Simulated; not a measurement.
```json
{"subject": "HfScAl4: relaxing a made-up structure", "lattice_ang": [[2.6584, 1.5348, 4.342], [-2.6584, 1.5348, 4.342], [0.0, -3.0696, 4.342]], "atoms": [["Hf", 0.753, 0.753, 0.753], ["Sc", 0.0029, 0.0029, 0.0029], ["Al", 0.8775, 0.3781, 0.3781], ["Al", 0.3781, 0.3781, 0.3781], ["Al", 0.3781, 0.8775, 0.3781], ["Al", 0.3781, 0.3781, 0.8775]], "method": "DFT, PBE, plane-wave PAW, files of the set soft_1, scalar-relativistic, no spin, cell and ions relaxed at zero pressure; PAW set soft_1 (and 1 further level or step)", "program": "unnamed code", "settings_of_one_run": "cutoff 420 eV, 6×6×6 k-mesh, Fermi-Dirac occupations, smearing width 0.05 eV, PAW set soft 1", "cost": "2 runs, 8.8 s in all on 4 threads of AMD EPYC 9B45 (Zen 5), shared host (the runs of this entry)", "notes": "Bands cross the Fermi level, so it is a metal or semimetal at this level. The electron count is odd, which forces that without spin polarisation or a larger cell. Spin-orbit coupling is left out, which can matter for elements this heavy.", "results": {"space_group_relaxed": "F-43m", "conventional_cell": "a = 7.520, b = 7.520, c = 7.520 Å; α = 90.0°, β = 90.0°, γ = 90.0°", "volume_per_atom": "17.72 Å³ (guess 17.05)"}}
```

[Logs are printed without paths, hosts, clocks, repeated set-up lines and the standing remarks that a program may print on its own settings, such as how far it seeks lower states.]

[Hosts, paths, dates, database ids (printed as entryN), source tags and the programs' standing remarks are cut or masked in the printed files.]
